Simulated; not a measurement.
# Simulated STM of V monolayer on Mg(0001), started ferromagnetic

What would an STM show on V monolayer on Mg(0001), started ferromagnetic at several biases?

Calculated with an electronic-structure code; plane-wave DFT, PBE, built-in PAW, in the first sound run; inputs show where later runs differ.

In doubt: warnings of the run leave room for a lower electronic state, so energies may not be the lowest and differences between runs may mislead.

### 1. The starting structure

The cell holds 10 atoms: 8 Mg and 2 V. Its edges and angles: a = 6.420 Å, b = 3.210 Å, c = 27.426 Å, α = 90.0°, β = 90.0°, γ = 60.0°. Vacuum lies along c.

### 2. Relaxation

The structure is relaxed first, because levels and dipoles at a surface follow the positions of the outer atoms.

input.yaml

```yaml
crystal:
  lattice:
    - [6.42, 0.0, 0.0]
    - [1.605, 2.7799415461, 0.0]
    - [0.0, 0.0, 27.42608]
  atoms:
    - { symbol: Mg, position: [0.0, 0.0, 0.3099239848] }
    - { symbol: Mg, position: [0.5, 0.0, 0.3099239848] }
    - { symbol: Mg, position: [0.33333333, 0.66666667, 0.4049619924] }
    - { symbol: Mg, position: [0.83333333, 0.66666667, 0.4049619924] }
    - { symbol: Mg, position: [0.0, 0.0, 0.5] }
    - { symbol: Mg, position: [0.5, 0.0, 0.5] }
    - { symbol: Mg, position: [0.33333333, 0.66666667, 0.5950380076] }
    - { symbol: Mg, position: [0.83333333, 0.66666667, 0.5950380076] }
    - { symbol: V, position: [0.0, 0.0, 0.6900760152], spin: 3.0 }
    - { symbol: V, position: [0.5, 0.0, 0.6900760152], spin: 3.0 }
magnetization:
  spin_polarized: true
kpoints:
  mp_grid: { grid: [5, 10, 1] }
hamiltonian:
  xc: pbe
scf:
  occupations: { method: fermi_dirac, width: 0.1 }
  convergence: { dr2_threshold: 1.0e-08 }
efield:
  axis: 3
  dipole_correction: true
  ramp_position: 0.97
  ramp_width: 0.06
relax:
  f_tol: 0.015
  max_steps: 90
  constraints: [{ sites: [0, 1, 2, 3] }]
output:
  write_potential: true
  write_density: true
  volumetric_format: npy
```

The run is started by

```sh
> dft run input.yaml --threads 4 --pin off --max-ram 6144MiB --backend cpu --events-out ev --progress --plain --runs-dir out
```

Numbers of over 12 decimals in the logs are rounded to 6 here.

The program printed:

```text
Engine: dft, aarch64-unknown-linux-gnu
Pseudopotentials: kind: paw
Pseudopotential: Mg, paw, valence charge 10, recommended cutoff 420 eV (normal), Mg.paw
Pseudopotential: V, paw, valence charge 13, recommended cutoff 420 eV (normal), V.paw
Functional definition: PBE
  parameter kappa = 0.804
  parameter beta = 0.066725
  exchange = pbe_x(kappa = kappa, mu = beta*pi^2/3)
  correlation = pbe_c(beta = beta)
Crystal: 10 atoms, lattice volume = 489.479 Å³
Basis set: ecut = 420 eV, 9599 PW (Γ), exchange–correlation on 90×48×384 points (8 copies of the dense FFT grid, shifted against one another)
Bands: 68, of which v1, the nominal top of the filled ones, is band 53 counted from 1 (52 counted from 0)
Symmetry: 4 space group operations
k-points: 18 of 50 (time reversal used)
Non-local potential: Mg, projectors of the file, l = 0: 3, l = 1: 2, l = 2: 1
Non-local potential: V, projectors of the file, l = 0: 3, l = 1: 2, l = 2: 3, l = 3: 1
PAW form: soft (Blöchl's): semilocal exchange-correlation on the pseudo side does not see the compensation charge
PAW one-centre angular grid: Mg, 110 points (default); XC on 64 Gauss nodes
PAW one-centre angular grid: V, 590 points (default); XC on 64 Gauss nodes
Initial density: superposition of atomic densities (neutral atoms: chi_scale 0, normalization atom)
Starting moments: Σ|m| = 6 μB on 2 of 10 sites
Initial wavefunctions: pseudopotential atomic-orbital guess
Functional: x = pbe(κ = 0.804, μ = 0.219515), c = pbe(β = 0.066725)
SCF iter   1: F=—  HF=-21210.085721 eV  |F-HF|=—  |Δ(HF+E_count)|=         —  Δρ=1.14e-2 (↑8.85e-3 ↓1.14e-2)  dr2=3.42e1  dr2_m=4.96e-2  M=5.992 μB ∫|m|=6.248 μB  β_m=1.00  ethr=3.10e-3  p=0.000 e·Å  D=5.36e-7 V/Å  ΔV_dip=-0.00 eV  dr2_dipole=2.00e1  V_vac-E_F(+/−)=5.19/5.19 eV  ⟨swp⟩=12.6  Hψ=13106  notcnv=0  defer=3
Mixer restart at iter 1: flushing history
efield: sawtooth ramp at fractional position 0.9700 (set: `efield.ramp_position`, or a place that a band, a saddle search or an elastic batch's reference lends), width 0.0600; the density the first Hamiltonian is built on has a dipole p = 0.000 e·Å; the dipole correction subtracts the counter field D = 5.36e-7 V/Å, which shifts the + side's vacuum level by -0.00 eV against the − side's; the planar-averaged density in the ramp window peaks in size at 1.5e-6 e/Å³
preconditioner: auto → LDOS  [metal: Δε(μ)=0.035 eV  Ē_g=4.031 eV  σ=0.100 eV  W_gap=0.09  n_scr=62 (ndim 8)  ℏωp=8.6 eV  f_vac=0.466  D(μ)=10.22/eV (n_scr^D=42)]
spin=Collinear: LDOS preconditioning applied to the charge; magnetization (m = ρ↑ − ρ↓) channel mixes plain (no charge-response kernel on spin).
SCF iter   2: F=—  HF=-21210.050895 eV  |F-HF|=—  |Δ(HF+E_count)|=   3.48e-2  Δρ=6.80e-3 (↑6.12e-3 ↓6.80e-3)  dr2=1.58e1  dr2_m=5.77e-3  M=6.170 μB ∫|m|=6.436 μB  β_m=0.58  ethr=3.10e-3  p=-0.013 e·Å  D=-4.96e-3 V/Å  ΔV_dip=0.14 eV  dr2_dipole=9.35e0  V_vac-E_F(+/−)=4.89/4.76 eV  ⟨swp⟩=2.1  Hψ=3181  notcnv=0  defer=31
density mixer auto → msr1: a metal under ldos (density of states about μ 1.70 of a free-electron gas's, 62 screened modes)
SCF iter   3: F=—  HF=-21210.005392 eV  |F-HF|=—  |Δ(HF+E_count)|=   4.55e-2  Δρ=3.34e-3 (↑2.81e-3 ↓3.34e-3)  dr2=6.51e-2  dr2_m=3.49e-2  M=6.564 μB ∫|m|=6.860 μB  β_m=0.79  ethr=3.10e-3  p=-0.047 e·Å  D=-1.73e-2 V/Å  ΔV_dip=0.48 eV  dr2_dipole=6.94e-3  V_vac-E_F(+/−)=4.21/3.74 eV  ⟨swp⟩=3.2  Hψ=3786  notcnv=0  defer=32
SCF iter   4: F=—  HF=-21210.102290 eV  |F-HF|=—  |Δ(HF+E_count)|=         —  Δρ=1.39e-3 (↑1.39e-3 ↓1.34e-3)  dr2=3.45e-3  dr2_m=7.80e-3  M=6.800 μB ∫|m|=7.035 μB  β_m=0.79  ethr=6.15e-5  p=-0.032 e·Å  D=-1.17e-2 V/Å  ΔV_dip=0.32 eV  dr2_dipole=1.35e-4  V_vac-E_F(+/−)=4.10/3.78 eV  ⟨swp⟩=2.7  Hψ=4052  notcnv=0  defer=15
SCF iter   5: F=—  HF=-21210.104149 eV  |F-HF|=—  |Δ(HF+E_count)|=   1.86e-3  Δρ=6.39e-4 (↑6.39e-4 ↓5.00e-4)  dr2=1.00e-3  dr2_m=1.35e-3  M=6.858 μB ∫|m|=7.080 μB  β_m=0.89  ethr=3.26e-6  p=-0.035 e·Å  D=-1.29e-2 V/Å  ΔV_dip=0.35 eV  dr2_dipole=2.54e-4  V_vac-E_F(+/−)=4.10/3.74 eV  ⟨swp⟩=2.2  Hψ=3224  notcnv=0  defer=15
SCF iter   6: F=—  HF=-21210.104946 eV  |F-HF|=—  |Δ(HF+E_count)|=   7.97e-4  Δρ=2.91e-4 (↑2.29e-4 ↓2.91e-4)  dr2=1.44e-3  dr2_m=5.99e-5  M=6.878 μB ∫|m|=7.093 μB  β_m=0.70  ethr=9.44e-7  p=-0.033 e·Å  D=-1.23e-2 V/Å  ΔV_dip=0.34 eV  dr2_dipole=1.69e-5  V_vac-E_F(+/−)=4.07/3.74 eV  ⟨swp⟩=2.2  Hψ=4227  notcnv=0  defer=15
SCF iter   7: F=—  HF=-21210.104720 eV  |F-HF|=—  |Δ(HF+E_count)|=   2.26e-4  Δρ=8.92e-5 (↑5.64e-5 ↓8.92e-5)  dr2=1.13e-4  dr2_m=1.52e-5  M=6.895 μB ∫|m|=7.108 μB  β_m=0.85  ethr=9.44e-7  p=-0.035 e·Å  D=-1.28e-2 V/Å  ΔV_dip=0.35 eV  dr2_dipole=1.71e-5  V_vac-E_F(+/−)=4.08/3.73 eV  ⟨swp⟩=2.0  Hψ=3166  notcnv=0  defer=15
SCF iter   8: F=—  HF=-21210.104757 eV  |F-HF|=—  |Δ(HF+E_count)|=   3.67e-5  Δρ=2.23e-5 (↑2.23e-5 ↓1.40e-5)  dr2=8.52e-6  dr2_m=6.99e-7  M=6.903 μB ∫|m|=7.116 μB  β_m=0.87  ethr=1.06e-7  p=-0.035 e·Å  D=-1.29e-2 V/Å  ΔV_dip=0.35 eV  dr2_dipole=2.79e-6  V_vac-E_F(+/−)=4.08/3.73 eV  ⟨swp⟩=2.0  Hψ=3166  notcnv=0  defer=15
SCF iter   9: F=—  HF=-21210.104761 eV  |F-HF|=—  |Δ(HF+E_count)|=   4.17e-6  Δρ=3.53e-5 (↑3.53e-5 ↓1.62e-5)  dr2=2.58e-6  dr2_m=2.76e-6  M=6.908 μB ∫|m|=7.120 μB  β_m=0.75  ethr=8.04e-9  p=-0.035 e·Å  D=-1.29e-2 V/Å  ΔV_dip=0.35 eV  dr2_dipole=2.05e-8  V_vac-E_F(+/−)=4.08/3.73 eV  ⟨swp⟩=2.2  Hψ=3233  notcnv=0  defer=15
SCF iter  10: F=—  HF=-21210.104761 eV  |F-HF|=—  |Δ(HF+E_count)|=   4.13e-8  Δρ=8.98e-6 (↑8.98e-6 ↓4.35e-6)  dr2=2.44e-7  dr2_m=1.83e-7  M=6.908 μB ∫|m|=7.121 μB  β_m=0.87  ethr=2.43e-9  p=-0.035 e·Å  D=-1.29e-2 V/Å  ΔV_dip=0.35 eV  dr2_dipole=2.99e-8  V_vac-E_F(+/−)=4.08/3.73 eV  ⟨swp⟩=2.1  Hψ=4033  notcnv=0  defer=15
SCF iter  11: F=—  HF=-21210.104761 eV  |F-HF|=—  |Δ(HF+E_count)|=   1.36e-7  Δρ=3.48e-6 (↑3.48e-6 ↓7.98e-7)  dr2=5.33e-8  dr2_m=1.47e-8  M=6.909 μB ∫|m|=7.121 μB  β_m=0.86  ethr=2.30e-10  p=-0.035 e·Å  D=-1.29e-2 V/Å  ΔV_dip=0.35 eV  dr2_dipole=5.22e-11  V_vac-E_F(+/−)=4.08/3.73 eV  ⟨swp⟩=2.5  Hψ=3388  notcnv=0  defer=15
SCF iter  12: F=—  HF=-21210.104761 eV  |F-HF|=—  |Δ(HF+E_count)|=   1.05e-9  Δρ=2.90e-7 (↑2.88e-7 ↓2.90e-7)  dr2=9.90e-10  dr2_m=2.71e-10  M=6.909 μB ∫|m|=7.121 μB  β_m=0.89  ethr=5.03e-11  p=-0.035 e·Å  D=-1.29e-2 V/Å  ΔV_dip=0.35 eV  dr2_dipole=6.03e-10  V_vac-E_F(+/−)=4.08/3.73 eV  ⟨swp⟩=2.1  Hψ=4154  notcnv=0  defer=15
[...]
SCF iter   5: F=—  HF=-21210.312902 eV  |F-HF|=—  |Δ(HF+E_count)|=   9.81e-6  Δρ=1.68e-5 (↑1.55e-5 ↓1.68e-5)  dr2=4.07e-6  dr2_m=5.07e-7  M=6.687 μB ∫|m|=6.887 μB  β_m=0.81  ethr=1.31e-8  p=-0.024 e·Å  D=-8.87e-3 V/Å  ΔV_dip=0.24 eV  dr2_dipole=4.64e-7  V_vac-E_F(+/−)=3.98/3.74 eV  ⟨swp⟩=2.4  Hψ=4239  notcnv=0  defer=16
SCF iter   6: F=—  HF=-21210.312903 eV  |F-HF|=—  |Δ(HF+E_count)|=   1.81e-6  Δρ=1.75e-5 (↑1.75e-5 ↓1.58e-5)  dr2=5.07e-6  dr2_m=1.16e-6  M=6.684 μB ∫|m|=6.884 μB  β_m=0.84  ethr=3.84e-9  p=-0.024 e·Å  D=-8.84e-3 V/Å  ΔV_dip=0.24 eV  dr2_dipole=2.83e-6  V_vac-E_F(+/−)=3.98/3.74 eV  ⟨swp⟩=2.0  Hψ=3633  notcnv=0  defer=16
SCF iter   7: F=—  HF=-21210.312904 eV  |F-HF|=—  |Δ(HF+E_count)|=   2.40e-7  Δρ=1.05e-5 (↑6.04e-6 ↓1.05e-5)  dr2=2.40e-6  dr2_m=2.67e-7  M=6.683 μB ∫|m|=6.883 μB  β_m=0.79  ethr=3.84e-9  p=-0.024 e·Å  D=-8.86e-3 V/Å  ΔV_dip=0.24 eV  dr2_dipole=1.00e-6  V_vac-E_F(+/−)=3.98/3.74 eV  ⟨swp⟩=2.0  Hψ=2962  notcnv=0  defer=16
SCF iter   8: F=—  HF=-21210.312904 eV  |F-HF|=—  |Δ(HF+E_count)|=   6.45e-8  Δρ=3.64e-6 (↑3.64e-6 ↓1.51e-6)  dr2=5.81e-7  dr2_m=9.41e-9  M=6.681 μB ∫|m|=6.881 μB  β_m=0.80  ethr=2.27e-9  p=-0.024 e·Å  D=-8.87e-3 V/Å  ΔV_dip=0.24 eV  dr2_dipole=1.68e-7  V_vac-E_F(+/−)=3.98/3.74 eV  ⟨swp⟩=2.0  Hψ=2764  notcnv=0  defer=16
SCF iter   9: F=—  HF=-21210.312904 eV  |F-HF|=—  |Δ(HF+E_count)|=   2.03e-7  Δρ=1.18e-6 (↑1.10e-6 ↓1.18e-6)  dr2=7.97e-9  dr2_m=4.31e-9  M=6.681 μB ∫|m|=6.882 μB  β_m=0.77  ethr=5.48e-10  p=-0.024 e·Å  D=-8.87e-3 V/Å  ΔV_dip=0.24 eV  dr2_dipole=5.43e-11  V_vac-E_F(+/−)=3.98/3.74 eV  ⟨swp⟩=2.0  Hψ=2948  notcnv=0  defer=16
SCF iter  10: F=—  HF=-21210.312904 eV  |F-HF|=—  |Δ(HF+E_count)|=   3.63e-8  Δρ=4.63e-7 (↑3.09e-7 ↓4.63e-7)  dr2=4.80e-9  dr2_m=2.51e-10  M=6.682 μB ∫|m|=6.882 μB  β_m=0.59  ethr=7.51e-12  p=-0.024 e·Å  D=-8.87e-3 V/Å  ΔV_dip=0.24 eV  dr2_dipole=1.78e-9  V_vac-E_F(+/−)=3.98/3.74 eV  ⟨swp⟩=3.1  Hψ=4820  notcnv=0  defer=16
SCF iter  11: F=-21210.312904 eV  HF=-21210.312904 eV  |F-HF|=9.79e-9  |Δ(HF+E_count)|=   3.49e-9  Δρ=4.76e-7 (↑4.76e-7 ↓8.92e-8)  dr2=7.39e-9  dr2_m=3.20e-10  M=6.682 μB ∫|m|=6.882 μB  ethr=4.52e-12  p=-0.024 e·Å  D=-8.87e-3 V/Å  ΔV_dip=0.24 eV  dr2_dipole=3.19e-9  V_vac-E_F(+/−)=3.98/3.74 eV  ⟨swp⟩=5.5  Hψ=10757  notcnv=0
SCF 4 converged in 11 iterations: F = -21210.312904 eV  dr2 = 7.39e-9
relax step   4: F+E_penalty+E_count = -21210.31290378 eV  Δ(F+E_penalty+E_count) = -6.206e-4 eV  max|allowed force component| = 1.432e-3 eV/Å  Δτ_max = 0.0099 Å  (11 SCF iters, accepted)
NSCF: frozen V_eff on 18 k-points
the band table was solved once a step of the walk had ended and its energy, with any forces and stress, was formed, with the checks that follow a solve (10940 applications of the Hamiltonian). They found nothing against the state; the energy, forces and stress were not computed again (output.eigenvalues in the input reference)
WARN: The output density's exchange-correlation potential varies sharply where the density is thin. Do not read a vacuum level from v_tot or v_xc, or from such a field of the output density. On a cell that repeats whose density bears no net charge and no dipole along the vacuum's axis use v_es (v_loc + v_h of the components); under efield.dipole_correction with no amplitude use v_es + v_field, which holds any externa [...]
WARN: an SCF from antiferromagnetic starting moments (0.00, 0.00, 0.00, 0.00, 0.00, 0.00, 0.00, 0.00, -3.00, 3.00 Bohr magnetons, atom by atom) was not made, by what the run has read of turns of its moments that order reads lower: the deck asks for what bars it, or types moments that do (magnetization.spin_polarized, in the input reference, names some of the keys), or the run goes by scf.lower_state_search: light, the default, which as a rule tries one only behind a close that has lost an order of both signs, or on which an open d or half-filled 4f shell of a PAW file has lost a moment that was set nearer to Hund's than to what is left; [rest of the remark cut]
SCF converged after 11 iterations
Magnetization: 6.6818 μB (56.3409 up, 49.6591 down)
Absolute magnetization: 6.8823 μB (∫|ρ↑−ρ↓|, with the PAW one-centre terms)
Spin contamination: 0.2773 ħ² per cell (⟨S²⟩ above its minimum at these occupations)
Per-site moments (μB) at R_I (Å): [(0.00251449, 1.319268), (0.00251449, 1.319268), (-0.00193063, 1.319268), (-0.00193063, 1.319268), (0.00103659, 1.324125), (0.00103659, 1.324125), (0.00214598, 1.211919), (0.00214598, 1.211919), (2.678729, 1.211919), (2.678729, 1.211919)]
Free energy (F): -21210.312904 eV
Harris-Foulkes:  -21210.312904 eV  (|F-HF|=9.79e-9)
Internal energy: -21210.018925 eV  (E = F + TS)
E sigma→0 (E₀):  -21210.165915 eV
Entropy (-TS):   -0.293978 eV (-29.398 meV/atom)
Fermi energy:    0.961961 eV
Dipole field:    D = -0.008920 V/Å  (p = -0.024129 e·Å, saw-weighted, corrected)
Work function:   Φ+ = 3.9839 eV   Φ− = 3.7393 eV
Levels:          The Fermi level and band energies are counted from a zero that moves with the ramp; work functions are not
--- Per-component energies (eV) ---
  E_band       = -3925.943822
  E_kinetic    = 1256.385026
  E_local      = -89002.466874  (includes V_loc(G=0)·N_el)
  E_nonlocal   = 686.124498
  E_hartree    = 42188.005921
  E_xc         = -478.674847
  E_vxc        = -611.073613  (∫ρ·V_xc dr)
  E_paw        = -4572.067837  (= ΣΔE_a)
  E_vpaw       = -631.169291  (= ΣTr[D̂ρ^β])
  E_aug_tail   = 0.000501  (compensation charges beyond the density's cutoff)
  E_efield     = 0.000108  (sawtooth field / dipole correction)
  E_vefield    = 0.244475  (∫n·V_field dr)
  E_ewald      = 28712.674579
  E_smearing   = -0.293978  (= −TS)
  E_closure    = -0.000000  (closes the sum)
  Σ components = -21210.312904   (vs F -21210.312904, Δ=0.00e0)
--- Forces (eV/Å), atoms counted from 1 ---
  atom   1  Mg    -0.00000001     0.00000000    -0.05456792
  atom   2  Mg    -0.00000001     0.00000000    -0.05456792
  atom   3  Mg     0.00000003    -0.00000002     0.05424475
  atom   4  Mg     0.00000003    -0.00000002     0.05424475
  atom   5  Mg     0.00000000    -0.00000000     0.00143191
  atom   6  Mg     0.00000000    -0.00000000     0.00143191
  atom   7  Mg    -0.00000002     0.00000001    -0.00081631
  atom   8  Mg    -0.00000002     0.00000001    -0.00081631
  atom   9  V     -0.00000007     0.00000004    -0.00027929
  atom  10  V     -0.00000007     0.00000004    -0.00027929
  max |Σ_I F_I| component: 2.63e-5 eV/Å
--- Band table (eV; the first three rows and the last of 36) ---
  k-point 0 ↑: bands = [... 49 lower, -0.3555, -0.1492, -0.0246, 0.4055, 0.4739, 0.4739, 0.6324, 0.7718, ... 11 higher]
  k-point 1 ↑: bands = [... 49 lower, -0.0841, -0.0251, 0.2338, 0.3343, 0.3848, 0.4980, 0.5812, 0.7868, ... 11 higher]
  k-point 2 ↑: bands = [... 49 lower, -0.0545, 0.1090, 0.1381, 0.2036, 0.3406, 0.5562, 0.7419, 0.8761, ... 11 higher]
  k-point 17 ↓: bands = [... 49 lower, 0.2688, 1.4238, 1.4238, 2.0039, 2.0039, 2.2869, 2.2869, 3.1887, ... 11 higher]
--- Relaxed structure (4 steps of the walk, 4 accepted, 0 SCFs on fresh bases) ---
  F+E_penalty+E_count = -21210.31290378 eV   max|allowed force component| = 1.432e-3 eV/Å
  atoms:
    - { symbol: Mg, position: [0.0, 0.0, 0.309924] }
    - { symbol: Mg, position: [0.5, 0, 0.309924] }
    - { symbol: Mg, position: [0.33333333, 0.66666667, 0.404962] }
    - { symbol: Mg, position: [0.83333333, 0.66666667, 0.404962] }
    - { symbol: Mg, position: [7.512679428038946e-9, -7.512679428038946e-9, 0.501367] }
    - { symbol: Mg, position: [0.500000, -7.512679428038946e-9, 0.501367] }
    - { symbol: Mg, position: [0.333333, 0.666667, 0.598092] }
    - { symbol: Mg, position: [0.833333, 0.666667, 0.598092] }
    - { symbol: V, position: [2.9660879996795712e-8, -2.966087999679571e-8, 0.681213] }
    - { symbol: V, position: [0.500000, -2.966087999679571e-8, 0.681213] }
```

Run time: 2.4 min. Hardware: 4 threads of Arm Neoverse V1, shared host; peak memory 1.6 GiB; 9.3 min of CPU time.

The steps of the relaxation:

| step | energy less that of the first step (eV) | largest force component (eV/Å) |
| --- | --- | --- |
| 1 | 0.0000 | 0.5650 |
| 2 | -0.2025 | 0.1154 |
| 3 | -0.2075 | 0.0424 |
| 4 | -0.2081 | 0.0014 |

The run keeps the 4 symmetry operations that it works with, so distortions that break them were not tested.

The atoms that moved most (Å):

| atom | dx | dy | dz | length |
| --- | --- | --- | --- | --- |
| V9 | 0.000 | 0.000 | -0.243 | 0.243 |
| V10 | 0.000 | 0.000 | -0.243 | 0.243 |
| Mg7 | 0.000 | 0.000 | 0.084 | 0.084 |
| Mg8 | 0.000 | 0.000 | 0.084 | 0.084 |
| Mg5 | 0.000 | 0.000 | 0.037 | 0.037 |
| Mg6 | 0.000 | 0.000 | 0.037 | 0.037 |

This step gave:

| Property | Result |
| --- | --- |
| energy at zero smearing | -21210.1659 eV |
| total moment | 6.682 μB |
| work function, upper face | 3.984 eV |
| work function, lower face | 3.739 eV |
| dipole along the normal | -0.02413 e·Å |
| step between the vacuum levels | 0.2446 eV |

Site moment by atom:

| atom | site moment (μB) |
| --- | --- |
| Mg1 | 0.00 |
| Mg2 | 0.00 |
| Mg3 | 0.00 |
| Mg4 | 0.00 |
| Mg5 | 0.00 |
| Mg6 | 0.00 |
| Mg7 | 0.00 |
| Mg8 | 0.00 |
| V9 | 2.68 |
| V10 | 2.68 |

The relaxation took 4 steps and lowered the energy by 0.21 eV; the largest force on the free atoms ends at 0.0014 eV/Å.

The work function of the upper face is 3.98 eV.

(Continued in part 2 of 3.)

[Logs are printed without paths, hosts, clocks, repeated set-up lines and the standing remarks that a program may print on its own settings, such as how far it seeks lower states.]

[Hosts, paths, dates, database ids (printed as entryN), source tags and the programs' standing remarks are cut or masked in the printed files.]
